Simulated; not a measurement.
# Lattice dynamics of CaTiO3 (model cell, started as cubic perovskite with Ti in the octahedra), part 2 of 3

Task: relax CaTiO3 (model cell, started as cubic perovskite with Ti in the octahedra), then find its harmonic phonons.

DFT LDA, scalar-relativistic, plane waves, PAW; PAW set soft_1.

So far. Step 3 (Relaxing to small forces for the phonons): The forces vanish by symmetry and the pressure is -0.003 GPa, within the tolerances set. The cell now holds 11.01 Å³/atom. The relaxed cell has a = 3.804 Å (conventional setting).

**4. Modes at Γ**

The zone centre comes first: it holds the modes that light can see, as far as symmetry allows. The response to a homogeneous field gives the Born charges and the dielectric tensor.

File input.yaml:

```yaml
crystal:
  lattice:
    - [3.8043919271, 0.0, 0.0]
    - [0.0, 3.8043919271, 0.0]
    - [0.0, 0.0, 3.8043919271]
  atoms:
    - { symbol: Ca, position: [0.0, 0.0, 0.0] }
    - { symbol: Ti, position: [0.5, 0.5, 0.5] }
    - { symbol: O, position: [0.5, 0.5, 0.0] }
    - { symbol: O, position: [0.5, 0.0, 0.5] }
    - { symbol: O, position: [0.0, 0.5, 0.5] }
kpoints:
  mp_grid: { grid: [8, 8, 8] }
hamiltonian:
  xc: lda
  pseudopotentials: { kind: paw, paw: { folder: soft_1 }, xc_functional: pbe }
scf:
  occupations: { method: fixed }
output:
  eigenvalues: true
phonons:
  method: dfpt
  dielectric: true
  rigid_motions: translations
```

On the command line:

```
$ dft run input.yaml --threads 4 --pin off --max-ram 16384MiB --backend cpu --events-out ev --progress --plain --runs-dir out
```

Numbers of over 12 decimals in the logs are rounded to 6 here.

The program printed:

```text
[...]
Crystal: 5 atoms, lattice volume = 55.062 Å³
Basis set: ecut = 420 eV, 1045 PW (Γ), exchange–correlation on 54×54×54 points (8 copies of the dense FFT grid, shifted against one another)
Bands: 25, of which v1, the nominal top of the filled ones, is band 20 counted from 1 (19 counted from 0)
Symmetry: 48 space group operations
k-points: 170 of 512 (irreducible under 2 space group operations, time reversal used)
[...]
SCF iter   1: F=—  HF=-5897.709111 eV  |F-HF|=—  |Δ(HF+E_count)|=         —  Δρ=5.63e-2  dr2=1.44e0  ethr=3.10e-3  ⟨swp⟩=4.8  Hψ=16991  notcnv=0  defer=272
[...]
SCF iter  10: F=-5897.319335 eV  HF=-5897.319335 eV  |F-HF|=7.28e-12  |Δ(HF+E_count)|=  6.91e-11  Δρ=2.08e-7  dr2=1.25e-11  ethr=1.00e-12  ⟨swp⟩=12.3  Hψ=26808  notcnv=0
SCF 1 converged in 10 iterations: F = -5897.319335 eV  dr2 = 1.25e-11
[...]
DFPT response loops at Γ: preconditioner auto → none (the input reference at scf.mixing.eps_inf says where Resta's filter doesn't serve); β = 0.50; Broyden in place of MSR1
── the response to a field inside a basis, on 8×8×8 k-points: an SCF that follows is theirs, and a resumed run solves both again ──
Bands: 21, of which v1, the nominal top of the filled ones, is band 20 counted from 1 (19 counted from 0)
k-points: 20 of 512
[...]
Eigensolver: Dense (20 Hₖ)
SCF iter   1: F=—  HF=-5897.317731 eV  |F-HF|=—  |Δ(HF+E_count)|=         —  Δρ=5.20e-4  dr2=2.55e-5  ethr=1.00e-1
[...]
SCF iter   4: F=-5897.317723 eV  HF=-5897.317723 eV  |F-HF|=2.06e-8  |Δ(HF+E_count)|=   3.29e-7  Δρ=1.24e-5  dr2=3.82e-8  ethr=3.71e-9
SCF 1 converged in 4 iterations: F = -5897.317723 eV  dr2 = 3.82e-8
[...]
SCF converged after 10 iterations
Free energy (F): -5897.319335 eV
[...]
Internal energy: -5897.319335 eV  (E = F + TS)
E sigma→0 (E₀):  -5897.319335 eV
Fermi energy:    9.538777 eV
[...]
--- Band table (eV; the first three rows and the last of 170) ---
  k-point 0: bands = [... 16 lower, 8.2577, 9.1219, 9.1219, 9.1219, 11.4246, 11.4246, 11.4246, 14.0640, ... 1 higher]
  k-point 1: bands = [... 16 lower, 8.1034, 8.5770, 9.0264, 9.0264, 11.4557, 11.8323, 11.8323, 14.2555, ... 1 higher]
  k-point 2: bands = [... 16 lower, 7.5827, 7.7706, 8.9087, 8.9087, 11.5337, 12.6522, 12.6522, 14.4287, ... 1 higher]
  k-point 169: bands = [... 16 lower, 5.0009, 9.5388, 9.5388, 9.5388, 14.3907, 14.3907, 14.3907, 15.3618, ... 1 higher]
--- Phonons (Γ-DFPT): 4 representative perturbations + reference, on 170 of 512 k-points (Σ response iterations 13) ---
  k mesh reduced under 2 symmetry operations, with k and −k counted as one. Each operation leaves every solved perturbation unchanged. A smaller set is not considered because the run solves the response to a homogeneous field
  ASR residual: 1.261e-4 → 0.000e0 eV/Å²; symmetrization residual: 5.268e-6 eV/Å²
  ASR residual per site (eV/Å²): 1.03e-4 4.70e-5 1.26e-4 1.26e-4 1.26e-4
  Γ frequencies (cm⁻¹): -146.79 -146.79 -146.79 0.00 0.00 0.00 131.11 131.11 131.11 185.25 185.25 185.25 614.82 614.82 614.82
  ε∞ (high-frequency dielectric tensor):
        6.283585     0.000000     0.000000
        0.000000     6.283585     0.000000
        0.000000     0.000000     6.283585
  softest optical mode at Γ: -146.79 cm⁻¹; the repairs (sum rule, projections) moved no ω² at Γ by more than (1.87 cm⁻¹)²
  Born effective charges Z* (e; rows j = field, columns β = displacement):
    site 0:
         2.58137    0.00000   -0.00000
         0.00000    2.58137   -0.00000
        -0.00000    0.00000    2.58137
    site 1:
         7.27801    0.00000   -0.00000
        -0.00000    7.27801   -0.00000
         0.00000    0.00000    7.27801
    site 2:
        -2.04882    0.00000   -0.00000
        -0.00000   -2.04882    0.00000
         0.00000   -0.00000   -5.76174
    site 3:
        -2.04882    0.00000    0.00000
         0.00000   -5.76174   -0.00000
         0.00000    0.00000   -2.04882
    site 4:
        -5.76174   -0.00000   -0.00000
        -0.00000   -2.04882   -0.00000
         0.00000    0.00000   -2.04882
  Z* charge neutrality: 1.516e-3 e pre-enforcement
  solved inside a basis spanned on kpoints, on 8×8×8 k-points, its susceptibility summed on 12×12×12: ε∞ is read to err by 1.7e-2, Z* by 2.8e-2 e (field_mesh: kpoints solves on kpoints); Z* is corrected for what the basis lacks
  optical modes at Γ without the LO–TO term, one row a degenerate level:
      ω (cm⁻¹)  modes    IR ((D/Å)²/amu)
       -146.79      3           136.7418
        131.11      3             0.0000
        185.25      3            42.8704
        614.82      3            88.4183
  optical modes at Γ + LO–TO along q̂ = [1.0000, 0.0000, 0.0000]:
      ω (cm⁻¹)  modes    IR ((D/Å)²/amu)
       -146.79      2            91.1612
        131.11      3             0.0000
        135.60      1             0.3091
        185.25      2            28.5802
        430.39      1            10.5834
        614.82      2            58.9455
        859.01      1            78.4510
  optical modes at Γ + LO–TO along q̂ = [0.0000, 1.0000, 0.0000]:
      ω (cm⁻¹)  modes    IR ((D/Å)²/amu)
       -146.79      2            91.1612
        131.11      3             0.0000
        135.60      1             0.3091
        185.25      2            28.5802
        430.39      1            10.5834
        614.82      2            58.9455
        859.01      1            78.4510
  optical modes at Γ + LO–TO along q̂ = [0.0000, 0.0000, 1.0000]:
      ω (cm⁻¹)  modes    IR ((D/Å)²/amu)
       -146.79      2            91.1612
        131.11      3             0.0000
        135.60      1             0.3091
        185.25      2            28.5802
        430.39      1            10.5834
        614.82      2            58.9455
        859.01      1            78.4510
```

Elapsed: 17 s, on 4 threads of AMD EPYC 9R45, shared host; peak memory 1.2 GiB; 60 s of CPU time.

This step gave:

- sum-rule residual before enforcement: 1.26e-4 eV/Å²
- miss of the charge sum rule: 0.001516 e
- estimated error of the dielectric tensor: 0.01711
- estimated error of the Born charges: 0.02773 e
- point group: m-3m
- highest optical mode at the zone centre (no LO-TO term): 614.8 cm⁻¹
- lowest optical zone-centre mode: -146.8 cm⁻¹
- mean high-frequency dielectric constant: 6.284
- largest Born charge (third of the trace): 7.278 e
- top of the zone-centre spectrum with the field: 859.0 cm⁻¹

Without the LO-TO term. Patterns of degenerate modes are one choice out of their space. The modes at Γ (shares of kinetic energy by element, %) (negative means imaginary):

| mode | frequency (cm⁻¹) | symmetry | Ca % | Ti % | O % |
| --- | --- | --- | --- | --- | --- |
| 1 | -146.8 | T1u | 34 | 5 | 61 |
| 2 | -146.8 | T1u | 34 | 5 | 61 |
| 3 | -146.8 | T1u | 34 | 5 | 61 |
| 4 | 0.0 | acoustic | 29 | 35 | 35 |
| 5 | 0.0 | acoustic | 29 | 35 | 35 |
| 6 | 0.0 | acoustic | 29 | 35 | 35 |
| 7 | 131.1 | T2u | 0 | 0 | 100 |
| 8 | 131.1 | T2u | 0 | 0 | 100 |
| 9 | 131.1 | T2u | 0 | 0 | 100 |
| 10 | 185.2 | T1u | 36 | 58 | 6 |
| 11 | 185.2 | T1u | 36 | 58 | 6 |
| 12 | 185.2 | T1u | 36 | 58 | 6 |
| 13 | 614.8 | T1u | 0 | 2 | 98 |
| 14 | 614.8 | T1u | 0 | 2 | 98 |
| 15 | 614.8 | T1u | 0 | 2 | 98 |

Displacements in mode 3 (-146.8 cm⁻¹), the largest set to 1:
```
Ca1 -0.27  0.72 -0.65
Ti2 -0.09  0.25 -0.22
O3   0.37 -1.00  0.50
O4   0.37 -0.55  0.90
O5   0.21 -1.00  0.90
```

Displacements in mode 14 (614.8 cm⁻¹), the largest set to 1:
```
Ca1  0.00 -0.02 -0.03
Ti2  0.00 -0.05 -0.08
O3   0.00 -0.20  1.00
O4   0.00  0.58 -0.34
O5   0.00 -0.20 -0.34
```

Optical modes at the zone centre, without and with the macroscopic field of the longitudinal modes; each column is sorted by frequency, so a row need not hold one and the same mode. Modes with and without the field, by row:

| rank among optical modes | no field (cm⁻¹) | q along (1, 0, 0) (cm⁻¹) |
| --- | --- | --- |
| 1 | -146.8 | -146.8 |
| 2 | -146.8 | -146.8 |
| 3 | -146.8 | 131.1 |
| 4 | 131.1 | 131.1 |
| 5 | 131.1 | 131.1 |
| 6 | 131.1 | 135.6 |
| 7 | 185.2 | 185.2 |
| 8 | 185.2 | 185.2 |
| 9 | 185.2 | 430.4 |
| 10 | 614.8 | 614.8 |
| 11 | 614.8 | 614.8 |
| 12 | 614.8 | 859 |

Born charge (rows field, columns displacement) (e), principal values of the symmetric part by kind of site:

| atom | atoms with these values | low | middle | high | mean |
| --- | --- | --- | --- | --- | --- |
| Ca1 | 1 | 2.58 | 2.58 | 2.58 | 2.58 |
| Ti2 | 1 | 7.28 | 7.28 | 7.28 | 7.28 |
| O3 | 3 | -5.76 | -2.05 | -2.05 | -3.29 |

In full for O3:

```
-2.05  0.00  0.00
 0.00 -2.05  0.00
 0.00  0.00 -5.76
```

High-frequency dielectric tensor:

```
6.28 0.00 0.00
0.00 6.28 0.00
0.00 0.00 6.28
```

Transverse modes; imaginary modes are left out. Infrared lines, with heights relative to the strongest:

| position (cm⁻¹) | label | relative intensity |
| --- | --- | --- |
| 131 | T2u | 0.0 |
| 185 | T1u | 48 |
| 615 | T1u | 100 |

Before it was imposed, the acoustic sum rule was missed by 1.3e-4 eV/Å² and the charge sum rule by 0.0015 e. Small misses are needed for a sound result but don't prove that mesh and cutoff are converged. The lowest optical mode is imaginary, 146.8i cm⁻¹, so the energy falls along it.

**5. The dispersion**

Stability and thermal properties need the whole zone. Linear response on a 4×4×4 q mesh gives force constants as far as a supercell of that size would, and the tensors from the zone-centre run are typed in so that the long-range dipole term is interpolated apart.

input.yaml, the sections that differ from step 4:

```yaml
phonons:
  method: dfpt
  qmesh: [4, 4, 4]
  temperatures: { t_max: 1000, t_step: 50 }
  qpath:
    path:
      - [[0.0, 0.0, 0.0], [0.0, 0.5, 0.0], [0.5, 0.5, 0.0], [0.0, 0.0, 0.0], [0.5, 0.5, 0.5], [0.0, 0.5, 0.0]]
      - [[0.5, 0.5, 0.5], [0.5, 0.5, 0.0]]
    npoints: 10
  non_analytic_term:
    high_frequency_dielectric_tensor: [[6.2836, 0.0, 0.0], [0.0, 6.2836, 0.0], [0.0, 0.0, 6.2836]]
    born_effective_charges:
      - { species: Ca, tensor: [[2.5814, 0.0, 0.0], [0.0, 2.5814, 0.0], [0.0, 0.0, 2.5814]] }
      - { species: Ti, tensor: [[7.278, 0.0, 0.0], [0.0, 7.278, 0.0], [0.0, 0.0, 7.278]] }
      - { species: O, tensor: [[-2.0488, 0.0, 0.0], [0.0, -2.0488, 0.0], [0.0, 0.0, -5.7617]] }
      - { species: O, tensor: [[-2.0488, 0.0, 0.0], [0.0, -5.7617, 0.0], [0.0, 0.0, -2.0488]] }
      - { species: O, tensor: [[-5.7617, 0.0, 0.0], [0.0, -2.0488, 0.0], [0.0, 0.0, -2.0488]] }
    source: "zone-centre run at this cell"
# crystal, kpoints, hamiltonian, scf, output: as in step 4
```

The program printed:

```text
[...]
Crystal: 5 atoms, lattice volume = 55.062 Å³
Basis set: ecut = 420 eV, 1045 PW (Γ), exchange–correlation on 54×54×54 points (8 copies of the dense FFT grid, shifted against one another)
Bands: 25, of which v1, the nominal top of the filled ones, is band 20 counted from 1 (19 counted from 0)
Symmetry: 48 space group operations
k-points: 35 of 512
[...]
SCF iter   1: F=—  HF=-5897.709181 eV  |F-HF|=—  |Δ(HF+E_count)|=         —  Δρ=5.63e-2  dr2=1.43e0  ethr=3.10e-3  ⟨swp⟩=4.7  Hψ=3507  notcnv=0  defer=54
[...]
SCF iter  11: F=-5897.319335 eV  HF=-5897.319335 eV  |F-HF|=0.00e0  |Δ(HF+E_count)|=  1.82e-12  Δρ=2.21e-8  dr2=4.35e-13  ethr=1.00e-12  ⟨swp⟩=10.9  Hψ=4939  notcnv=0
SCF 1 converged in 11 iterations: F = -5897.319335 eV  dr2 = 4.35e-13
[...]
NSCF: frozen V_eff on 35 k-points
[...]
DFPT response loops at q = (0, 0, 0) (fractional): preconditioner auto → none (the input reference at scf.mixing.eps_inf says where Resta's filter doesn't serve); β = 0.50; Broyden in place of MSR1
[...]
SCF converged after 11 iterations
Free energy (F): -5897.319335 eV
[...]
Internal energy: -5897.319335 eV  (E = F + TS)
E sigma→0 (E₀):  -5897.319335 eV
Fermi energy:    9.538776 eV
[...]
--- Band table (eV; the first three rows and the last of 35) ---
  k-point 0: bands = [... 16 lower, 8.2577, 9.1219, 9.1219, 9.1219, 11.4245, 11.4245, 11.4245, 14.0640, ... 1 higher]
  k-point 1: bands = [... 16 lower, 8.1034, 8.5770, 9.0264, 9.0264, 11.4557, 11.8323, 11.8323, 14.2555, ... 1 higher]
  k-point 2: bands = [... 16 lower, 7.5827, 7.7706, 8.9087, 8.9087, 11.5337, 12.6522, 12.6522, 14.4287, ... 1 higher]
  k-point 34: bands = [... 16 lower, 5.0008, 9.5388, 9.5388, 9.5388, 14.3907, 14.3907, 14.3907, 15.3618, ... 1 higher]
--- Phonons (Γ-DFPT): 4 representative perturbations + reference (Σ response iterations 12) ---
  ASR residual: 1.626e-5 → 0.000e0 eV/Å²; symmetrization residual: 4.369e-6 eV/Å²
  ASR residual per site (eV/Å²): 2.24e-6 3.47e-6 1.63e-5 1.63e-5 1.63e-5
[...]
--- Phonons (arbitrary-q DFPT): 10 irreducible q on the 4×4×4 mesh ---
  q = [0.0000, 0.0000, 0.0000] (star 1, of the zone-centre solve; hermiticity 4.94e-7, symmetrization 3.79e-13): -146.79 -146.79 -146.79 -0.00 0.00 0.00 131.11 131.11 131.11 185.25 185.25 185.25 614.82 614.82 614.82
  q = [0.0000, 0.0000, 0.2500] (star 6, 9 solved perturbations in 1560 linear systems a pass and spin channel, the states on 200 of 512 k-point pairs; hermiticity 2.49e-7, symmetrization 5.79e-14): -100.45 -100.45 71.00 71.00 159.38 162.13 162.13 174.42 220.01 221.56 221.56 477.58 606.06 606.06 854.60
[...]
q = [0.0000, 0.2500, -0.5000] (star 12, 15 solved perturbations on 200 of 512 k-point pairs; hermiticity 1.37e-7, symmetrization 6.05e-15): -117.20 45.89 60.47 60.60 134.27 194.88 210.35 240.83 282.65 389.82 394.48 525.86 586.75 614.76 870.44
[...]
sum rule: each row above includes the acoustic sum rule's correction from the zone centre's row sums; it moved no ω² by more than (0.53 cm⁻¹)²
  mesh force constants: q→R imaginary residual 1.33e-18; ASR residual 1.626e-5 → 0.000e0 eV/Å²; symmetrization residual 2.487e-14 eV/Å²
  interpolated dispersion: 63 rows × 15 modes
  density of states and harmonic sums: on the 16×16×16 q-mesh, interpolated from the force constants of a 4×4×4 supercell (with the dipole–dipole term of supplied tensors)
  largest difference from the sums on the solved wave vectors: F 6.71e-3 eV, S 1.09e-5 and C_V 6.04e-6 eV/K
  zero-point energy: 0.279683 eV/cell   skipped modes (ω ≤ 0): 364, of them read as no rigid motion or as one in doubt: 361 (2.197e0 modes/cell left out, lowest -221.15 cm⁻¹)   left out of the sums: 1.46e-1 of the cell's modes: C_V's classical limit lies that fraction below 3 k_B per atom; for a crystal, a wire or a layer, F and S can be off by more, and a phonons.interpolated_qmesh denser along its periods is the remedy for the sampling
```

Run time: 2.9 min. Hardware: 4 threads; peak memory 2 GiB; 11 min of CPU time.

Numbers from this step:

- sum-rule residual before enforcement: 1.63e-5 eV/Å²
- lowest frequency on the path: -221.1 cm⁻¹
- highest frequency on the path or at a solved wavevector: 918.3 cm⁻¹
- lowest mode on the q mesh (acoustic modes at Γ apart): -221.2 cm⁻¹

(Continued in part 3 of 3.)

[Logs are printed without paths, hosts, clocks, repeated set-up lines and the standing remarks that a program may print on its own settings, such as how far it seeks lower states.]

[Hosts, paths, dates, database ids (printed as entryN), source tags and the programs' standing remarks are cut or masked in the printed files.]
